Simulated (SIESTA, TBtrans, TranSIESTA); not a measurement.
# Transport through BN in line between two Al chains (relaxed at zero bias, lead layers held), part 4 of 5

Aim: the current through BN in line between two Al chains (relaxed at zero bias, lead layers held) as the bias grows, with the potential solved under bias. The current runs along the third cell vector; the first and last atoms are layers of the leads.

SIESTA 5.4.2, TranSIESTA 5.4.2 and TBtrans 5.4.2; PBEsol, numerical atomic orbitals (DZP), PseudoDojo norm-conserving files converted to PSML; Green functions with half-infinite leads (the session's first sound run).

So far, transmission at the Fermi level: step 5 (transmission at zero bias) 1.12. Also open channels of the lead: step 5 2.00.

## Step 6: Self-consistent junction under bias, bias -0.3 V

This step: PBEsol, numerical atomic orbitals (DZP), PseudoDojo norm-conserving files converted to PSML; open system by non-equilibrium Green functions (TranSIESTA 5.4.2).

The lower lead's level is set to -0.15 eV and the upper one's to +0.15 eV. The run starts from the density of the voltage before, since a large jump in bias often fails to converge.

DEV.fdf

```
SystemLabel DEV
NumberOfAtoms 14
NumberOfSpecies 3
%block ChemicalSpeciesLabel
  1 13 Al
  2 5 B
  3 7 N
%endblock ChemicalSpeciesLabel
LatticeConstant 1.0 Ang
%block LatticeVectors
  9.000000 0.000000 0.000000
  0.000000 9.000000 0.000000
  0.000000 0.000000 31.347600
%endblock LatticeVectors
AtomicCoordinatesFormat Ang
%block AtomicCoordinatesAndAtomicSpecies
  4.500000 4.500000 1.200000 1
  4.500000 4.500000 3.600000 1
  4.500000 4.500000 6.000000 1
  4.500000 4.500000 8.400000 1
  4.500000 4.500000 10.768242 1
  4.500000 4.500000 13.127304 1
  4.500000 4.500000 15.149644 2
  4.500000 4.500000 16.448469 3
  4.500000 4.500000 18.195044 1
  4.500000 4.500000 20.585397 1
  4.500000 4.500000 22.947600 1
  4.500000 4.500000 25.347600 1
  4.500000 4.500000 27.747600 1
  4.500000 4.500000 30.147600 1
%endblock AtomicCoordinatesAndAtomicSpecies
XC.Functional GGA
XC.Authors PBEsol
PAO.BasisSize DZP
PAO.EnergyShift 0.01 Ry
PAO.SplitNorm 0.15
Mesh.Cutoff 300 Ry
ElectronicTemperature 300 K
Spin non-polarized
MaxSCFIterations 120
SCF.MustConverge true
SCF.DM.Tolerance 0.002
SCF.H.Tolerance 0.03 eV
TS.SCF.DM.Tolerance 0.0001
TS.SCF.H.Tolerance 3.675e-04 Ry
SCF.Mixer.Method Pulay
SCF.Mixer.Weight 0.1
SCF.Mixer.History 4
WriteMullikenPop 1
%block kgrid.MonkhorstPack
  1 0 0 0.0
  0 1 0 0.0
  0 0 5 0.0
%endblock kgrid.MonkhorstPack
%block TS.Elecs
  Left
  Right
%endblock TS.Elecs
%block TS.Elec.Left
  HS ELEC.TSHS
  DM-init bulk
  chemical-potential Left
  semi-inf-direction -A3
  electrode-position 1
  bulk true
  Eta 0.0001 eV
  Out-of-core true
  tbt.Out-of-core false
%endblock TS.Elec.Left
%block TS.Elec.Right
  HS ELEC.TSHS
  DM-init bulk
  chemical-potential Right
  semi-inf-direction +A3
  electrode-position end -1
  bulk true
  Eta 0.0001 eV
  Out-of-core true
  tbt.Out-of-core false
%endblock TS.Elec.Right
%block TS.ChemPots
  Left
  Right
%endblock TS.ChemPots
%block TS.ChemPot.Left
  mu V/2
  contour.eq
    begin
      C-Left
      T-Left
    end
%endblock TS.ChemPot.Left
%block TS.Contour.C-Left
  part circle
  from -40.0 eV + V/2 to -10 kT + V/2
  points 25
  method g-legendre
%endblock TS.Contour.C-Left
%block TS.Contour.T-Left
  part tail
  from prev to inf
  points 10
  method g-fermi
%endblock TS.Contour.T-Left
%block TS.ChemPot.Right
  mu -V/2
  contour.eq
    begin
      C-Right
      T-Right
    end
%endblock TS.ChemPot.Right
%block TS.Contour.C-Right
  part circle
  from -40.0 eV - V/2 to -10 kT - V/2
  points 25
  method g-legendre
%endblock TS.Contour.C-Right
%block TS.Contour.T-Right
  part tail
  from prev to inf
  points 10
  method g-fermi
%endblock TS.Contour.T-Right
TS.Elecs.Neglect.Principal true
TS.Contours.Eq.Pole 2.5 eV
%block TS.Contours.nEq
  neq
%endblock TS.Contours.nEq
%block TS.Contour.nEq.neq
  part line
  from -|V|/2 - 5 kT to |V|/2 + 5 kT
  delta 0.02 eV
  method mid-rule
%endblock TS.Contour.nEq.neq
SaveElectrostaticPotential true
DM.UseSaveDM true
SolutionMethod transiesta
TS.Voltage -0.3 eV
TS.SCF.dQ.Converge false
TS.Contours.nEq.Eta 0.005 eV
```

Launch:

```console
> OMP_NUM_THREADS=1 mpirun -n 4 siesta DEV.fdf > main.scf-0.3.out
```

Output:

```text
[set-up: chosen lines alone; mixer, timer, moment and ruler lines and repeats of a warning are left out throughout]
                           *  WELCOME TO SIESTA  *
reinit: Reading from file DEV.fdf
reinit: System Label: DEV
# WARNING: This information might be incomplete!
siesta: System type = chain
initatomlists: Number of atoms, orbitals, and projectors:     14   182   232
redata: Spin configuration                          = none
redata: Mesh Cutoff                                 =   300.0000 Ry
redata: Max. number of SCF Iter                     =      120
Total number of electrons:    44.000000
siesta: k-grid: Number of k-points = 3
ts: Voltage                                         =   -0.3000 Volts
ts: Electronic temperature                          =  300.000000 K
ts: Solution method                                 =    BTD
ts:           >> Electrodes <<
ts: >> Left
ts:   Semi-infinite direction for electrode         = negative wrt. E3
ts:   Chemical shift                                =   -0.150000 eV
ts:   Electronic temperature                        =  300.000000 K
ts:   Bulk H, S in electrode region                 =    T
ts: >> Right
ts:   Semi-infinite direction for electrode         = positive wrt. E3
ts:   Chemical shift                                =    0.150000 eV
ts:   Electronic temperature                        =  300.000000 K
ts:   Bulk H, S in electrode region                 =    T
ts:            >> Residual contour <<
ts:    Number of poles                              =   16
ts:    Number of poles                              =   16
ts:          >> Equilibrium contour <<
ts:         >> non-Equilibrium contour <<
 Left principal cell is perfect!
 Right principal cell is perfect!
Attempting to read DM, EDM from TSDE file... Succeeded...
                     *  WELCOME TO TRANSIESTA  *
InitMesh: MESH = 96 x 96 x 360 = 3317760
InitMesh: Mesh cutoff (required, used) =   300.000   314.456 Ry
[...]
transiesta: Charge distribution, target =     44.00000
Total charge                  [Q]  :     44.01052
Device                        [D]  :     18.62899
Left                          [E1] :    10.72232
Left                 / device [C1] :     1.31390
Right                         [E2] :    10.72232
Right                / device [C2] :     1.34532
Other                         [O]  :      1.27768
Excess charge                [dQ]  :  1.05242E-02
ts-q:         D        E1        C1        E2        C2         dQ
ts-q:    18.457    10.722     1.229    10.722     1.340 -0.252E+00
[...]
iscf     Eharris(eV)        E_KS(eV)     FreeEng(eV)     dDmax    Ef(eV) dHmax(eV)
ts-scf:    1    -1336.860125    -1340.771525    -1340.771525  0.088086 -4.036035  4.502346
ts-q:    19.371    10.722     1.404    10.722     1.139  0.636E+00
ts-scf:    2    -1319.985458    -1338.234198    -1338.234198  0.314854 -4.036035 12.222210
ts-q:    18.834    10.722     1.372    10.722     1.320  0.248E+00
ts-scf:    3    -1344.720250    -1344.632385    -1344.632385  0.242338 -4.036035  1.922010
ts-q:    18.810    10.722     1.371    10.722     1.318  0.221E+00
ts-scf:    4    -1344.367417    -1344.496582    -1344.496582  0.002300 -4.036035  1.792813
ts-q:    18.764    10.722     1.359    10.722     1.315  0.161E+00
ts-scf:    5    -1343.822627    -1344.160339    -1344.160339  0.013248 -4.036035  1.288451
ts-q:    18.625    10.722     1.327    10.722     1.309 -0.167E-01
ts-scf:    6    -1342.015503    -1343.141559    -1343.141559  0.030149 -4.036035  0.210722
ts-q:    18.645    10.722     1.333    10.722     1.309  0.984E-02
ts-scf:    7    -1343.475021    -1343.307147    -1343.307147  0.005403 -4.036035  0.031033
ts-q:    18.644    10.722     1.334    10.722     1.309  0.921E-02
ts-scf:    8    -1343.300444    -1343.303840    -1343.303840  0.000919 -4.036035  0.021368
ts-q:    18.643    10.722     1.334    10.722     1.309  0.789E-02
ts-scf:    9    -1343.294214    -1343.299068    -1343.299068  0.000793 -4.036035  0.008787
ts-q:    18.644    10.722     1.334    10.722     1.309  0.877E-02
ts-scf:   10    -1343.306922    -1343.302960    -1343.302960  0.000159 -4.036035  0.010077
ts-q:    18.641    10.722     1.334    10.722     1.309  0.592E-02
ts-scf:   11    -1343.273686    -1343.288555    -1343.288555  0.000317 -4.036035  0.017392
ts-q:    18.642    10.722     1.334    10.722     1.309  0.714E-02
ts-scf:   12    -1343.298219    -1343.293255    -1343.293255  0.000440 -4.036035  0.008770
ts-q:    18.642    10.722     1.333    10.722     1.309  0.683E-02
ts-scf:   13    -1343.288347    -1343.290850    -1343.290850  0.000316 -4.036035  0.005893
ts-q:    18.642    10.722     1.333    10.722     1.310  0.689E-02
ts-scf:   14    -1343.290210    -1343.290536    -1343.290536  0.000206 -4.036035  0.003506
ts-q:    18.643    10.722     1.333    10.722     1.310  0.814E-02
ts-scf:   15    -1343.304657    -1343.297548    -1343.297548  0.000267 -4.036035  0.005906
ts-q:    18.642    10.722     1.333    10.722     1.310  0.729E-02
ts-scf:   16    -1343.288318    -1343.292969    -1343.292969  0.000157 -4.036035  0.000996
ts-q:    18.642    10.722     1.333    10.722     1.310  0.741E-02
ts-scf:   17    -1343.294162    -1343.293557    -1343.293557  0.000023 -4.036035  0.000805
SCF Convergence by DM+H criterion
max |DM_out - DM_in|         :     0.0000231134
max |H_out - H_in|      (eV) :     0.0008046977
     Q(TS) - Q(dev)          :     0.0074103086
SCF cycle converged after 17 iterations
[...]
siesta: E_KS(eV) =            -1089.0896
[...]
Max    0.343384    constrained
[...]
Max    0.165414    constrained
[...]
transiesta: Charge distribution, target =     44.00000
Total charge                  [Q]  :     44.00741
Device                        [D]  :     18.64226
Left                          [E1] :    10.72232
Left                 / device [C1] :     1.33313
Right                         [E2] :    10.72232
Right                / device [C2] :     1.30971
Other                         [O]  :      1.27768
Excess charge                [dQ]  :  7.41031E-03
[...]
siesta: Final energy (eV):
siesta:  Band Struct. =    -349.810663
siesta:       Kinetic =     482.139930
siesta:       Hartree =     870.079274
siesta:         Edftu =       0.000000
siesta:       Eso     =       0.000000
siesta:    Ext. field =       0.000000
siesta:         Exch. =    -380.020503
siesta:         Corr. =     -51.023402
siesta:     Bulk bias =       0.000000
siesta:   Exch.-corr. =    -431.043905
siesta:  Ion-electron =   -2136.332184
siesta:       Ion-ion =     126.067255
siesta:       Ekinion =       0.000000
siesta: D3 dispersion =       0.000000
siesta:         Total =   -1089.089630
ts:         E-dN  =      -0.215910
ts:     Band Stru =    -193.216853
ts:       Kinetic =     327.336715
ts:      Ion-elec =   -2235.732896
ts:         Total =   -1343.293557
siesta:         Fermi =      -4.036035
siesta: Atomic forces (eV/Ang):
siesta:      1    0.000000    0.000000    0.161737
siesta:      2   -0.000000   -0.000000   -0.012783
siesta:      3   -0.000000    0.000000    0.051492
siesta:      4   -0.000000   -0.000000   -0.343384
siesta:      5    0.000000   -0.000000    0.043983
siesta:      6    0.000000   -0.000000    0.022739
siesta:      7   -0.000000   -0.000000    0.139946
siesta:      8    0.000000   -0.000000   -0.165414
siesta:      9   -0.000000   -0.000000    0.149182
siesta:     10    0.000000    0.000000    0.035538
siesta:     11    0.000000    0.000000   -0.167455
siesta:     12   -0.000000   -0.000000   -0.009671
siesta:     13   -0.000000    0.000000    0.000551
siesta:     14   -0.000000   -0.000000    0.169983
siesta: ----------------------------------------
siesta:    Tot   -0.000000   -0.000000    0.076443
[...]
WARNING: BASIS_ENTHALPY and BASIS_HARRIS_ENTHALPY files are deprecated. They will be removed in future releases.
[...]
Mulliken Atomic Populations:
Atom #   charge [q] valence [e]  Species
     1    -0.000000    3.000000  Al
     2     0.000003    2.999997  Al
     3     0.000059    2.999941  Al
     4    -0.027786    3.027786  Al
     5    -0.037025    3.037025  Al
     6    -0.114245    3.114245  Al
     7    -0.118005    3.118005  B
     8     0.247936    4.752064  N
     9     0.156513    2.843487  Al
    10    -0.098847    3.098847  Al
    11    -0.016430    3.016430  Al
    12     0.000413    2.999587  Al
    13     0.000003    2.999997  Al
    14     0.000000    3.000000  Al
--------------------
 Total    -0.007410
[...]
dhscf: Vacuum level (max, mean) =    0.058633   -0.139048 eV
[...]
Job completed
Job completed
```

Run time: 21 s. Hardware: 4 MPI ranks of Arm Neoverse V2, shared host; peak memory 1.3 GiB.

This step gave:

* excess charge of the open region: 0.00741 e

Electrostatic, mean over the points within 1.5 Å of the atoms' projections. Table of potential energy less that at 0 V, bias -0.3 V by z:

z (Å), potential energy less that at 0 V, bias -0.3 V (eV) and a bar from the least value:
```
        0     -0.150 
        1     -0.145 #
        2     -0.139 #
        3     -0.135 ##
        4     -0.130 ##
        5     -0.127 ##
        6     -0.126 ##
        7     -0.130 ##
        8     -0.143 #
        9     -0.147 
       10     -0.116 ###
       11     -0.096 #####
       12     -0.117 ###
       13     -0.135 #
       14     -0.097 #####
       15     -0.042 ###########
       16     -0.006 ##############
       17      0.004 ###############
       18      0.076 #######################
       19      0.115 ###########################
       20      0.088 ########################
       21      0.084 ########################
       22      0.123 ###########################
       23      0.142 #############################
       24      0.128 ############################
       25      0.120 ###########################
       26      0.121 ###########################
       27      0.126 ############################
       28      0.132 ############################
       29      0.137 #############################
       30      0.143 #############################
       31      0.149 ##############################
```

The open region is not held to a fixed charge; it ends 0.0074 electron over neutrality, which is small. Over a third of the bias falls in the electrode layers or within 2 Å of them; a longer scattering region was not tried.

## Step 7: Transmission and current under bias, bias -0.3 V

This step: PBEsol, numerical atomic orbitals (DZP), PseudoDojo norm-conserving files converted to PSML; open system by non-equilibrium Green functions (TBtrans 5.4.2).

The transmission is formed anew from the Hamiltonian under bias, and the current is its integral weighted by the difference of the leads' Fermi functions.

TBT.fdf

```
TS.Voltage -0.3 eV
%block TBT.k
  1 0 0 0.0
  0 1 0 0.0
  0 0 1 0.0
%endblock TBT.k
%block TBT.Contour.line
  from -2.0125 eV to 2.0125 eV
  delta 0.025 eV
  method mid-rule
%endblock TBT.Contour.line
TBT.T.Bulk true
TBT.DOS.Gf true
TBT.T.Eig 3
TBT.Elecs.Eta 0.0001 eV
TBT.DOS.A true
TBT.Current.Orb true
%include DEV.fdf
```

Launch:

```console
> OMP_NUM_THREADS=1 mpirun -n 4 tbtrans TBT.fdf > main.tbt-0.3.out
```

Output:

```text
[set-up: chosen lines alone; mixer, timer, moment and ruler lines and repeats of a warning are left out throughout]
                           *  WELCOME TO TBtrans  *
reinit: Reading from file TBT.fdf
reinit: System Label: DEV
tbt: Number of transport k-points = 1
tbt: Electronic temperature (reference)             =  300.0000 K
tbt: Voltage                                        =   -0.3000 Volts
tbt:           >> Electrodes <<
tbt: >> Left
tbt:   Chemical shift                               =   -0.150000 eV
tbt:   Electronic temperature                       =  300.000000 K
tbt:   Electrode self-energy imaginary Eta          =  0.1000E-03 eV
tbt: >> Right
tbt:   Chemical shift                               =    0.150000 eV
tbt:   Electronic temperature                       =  300.000000 K
tbt:   Electrode self-energy imaginary Eta          =  0.1000E-03 eV
ts:              >> TBtrans contour <<
 Left principal cell is perfect!
 Right principal cell is perfect!
Region (6): [A]-device
  [ 5 -- 10 ]
  [ 1 -- 4 ]
  [ 5 -- 9 ]
  [ 11 -- 14 ]
  [ 6 -- 10 ]
Region (2): [TRI] device region
tbt: [memory] sum of electrode and sparse: 821.305 kB
tbt: Estimated file size of DEV.TBT.nc: 3.599 MB
[...]
Currents (ensure entire Fermi function window):
Left -> Right, V [V] / I [A]: -.300000     V / -.139253E-04 A
Left -> Right, V [V] / P [W]: -.300000     V / -.201062E-05 W
```

Elapsed: 1.2 s, on 4 MPI ranks; peak memory 0.19 GiB.

Numbers from this step:

* transmission at the Fermi level: 1.189
* current: -2.79e-5 A, both spins

One spin; bias -0.3 V; set to 0 where a lead has no channel. The transmission by energy, zero at the mean Fermi level:

```
energy (eV)  transmission
     -2.000        0.0255
     -1.800        0.0199
     -1.600        0.0133
     -1.400       0.00166
     -1.200             0
     -1.000             0
     -0.800             0
     -0.600             0
     -0.400             0
     -0.200          1.42
      0.000          1.19
      0.200          1.07
      0.400          1.01
      0.600         0.997
      0.800          1.01
      1.000          1.04
      1.075          1.48
      1.200          1.30
      1.400          1.32
      1.600          1.36
      1.800          1.42
      2.000          1.46
```

The current is -27.9 μA for both spins, so I/V is 1.20 G0. TBtrans prints one spin, half of that. By hand: Landauer's sum over the window from -0.15 to 0.15 eV: T at five even points is 1.36, 1.26, 1.19, 1.14, 1.10, Simpson's rule gives a mean of 1.20, and I ≈ 77.48 µS × 1.20 × -0.3 V = -27.9 μA, with sharp Fermi edges.

## Step 8: The open system under bias, bias -0.6 V

This step: PBEsol, numerical atomic orbitals (DZP), PseudoDojo norm-conserving files converted to PSML; open system by non-equilibrium Green functions (TranSIESTA 5.4.2).

The bias moves on to -0.6 V from the last converged density.

Edit DEV.fdf of step 6 so:

```diff
@@ -138,3 +138,3 @@
 SolutionMethod transiesta
-TS.Voltage -0.3 eV
+TS.Voltage -0.6 eV
 TS.SCF.dQ.Converge false
```

Launch:

```console
> OMP_NUM_THREADS=1 mpirun -n 4 siesta DEV.fdf > main.scf-0.6.out
```

Output:

```text
[...]
initatomlists: Number of atoms, orbitals, and projectors:     14   182   232
siesta: k-grid: Number of k-points = 3
ts: Voltage                                         =   -0.6000 Volts
Attempting to read DM, EDM from TSDE file... Succeeded...
InitMesh: MESH = 96 x 96 x 360 = 3317760
[...]
iscf     Eharris(eV)        E_KS(eV)     FreeEng(eV)     dDmax    Ef(eV) dHmax(eV)
[...]
ts-scf:   55    -1343.503329    -1343.506141    -1343.506141  0.000113 -4.036035  0.009704
ts-q:    18.875    10.722     1.308    10.722     1.037 -0.572E-01
[...]
ts-q:    18.875    10.722     1.308    10.722     1.037 -0.574E-01
ts-scf:   58    -1343.504933    -1343.505142    -1343.505142  0.000071 -4.036035  0.000708
[...]
SCF Convergence by DM+H criterion
max |DM_out - DM_in|         :     0.0000707384
max |H_out - H_in|      (eV) :     0.0007084355
     Q(TS) - Q(dev)          :    -0.0573680417
SCF cycle converged after 58 iterations
Total charge                  [Q]  :     43.94263
Excess charge                [dQ]  : -5.73680E-02
siesta:         Total =   -1089.301215
siesta:         Fermi =      -4.036035
dhscf: Vacuum level (max, mean) =    0.207654   -0.255028 eV
Job completed
```

The job ended after 58 s (4 MPI ranks; peak memory 1.3 GiB).

Electrostatic, mean over the points within 1.5 Å of the atoms' projections. Potential energy less that at 0 V, bias -0.6 V against z:

```
z (Å)  potential energy less that at 0 V, bias -0.6 V (eV)
    0                                               -0.300
    2                                               -0.258
    4                                               -0.238
    6                                               -0.244
    8                                               -0.295
   10                                               -0.309
   12                                               -0.316
   14                                               -0.214
   16                                               -0.141
   18                                             -0.00833
   20                                               -0.377
   22                                              -0.0180
   24                                                0.159
   26                                                0.122
   28                                                0.194
   30                                                0.264
```

The open region is not held to a fixed charge; it ends 0.057 electron under neutrality, which can shift levels. The potential overshoots the leads' levels inside the junction.

(Continued in part 5 of 5.)

[Logs are printed without paths, hosts, clocks, repeated set-up lines and the standing remarks that a program may print on its own settings, such as how far it seeks lower states.]

[Hosts, paths, dates, database ids (printed as entryN), source tags and the programs' standing remarks are cut or masked in the printed files.]

[The hand estimate by Mott's formula is printed only where it lies within 25 % of the full integral.]
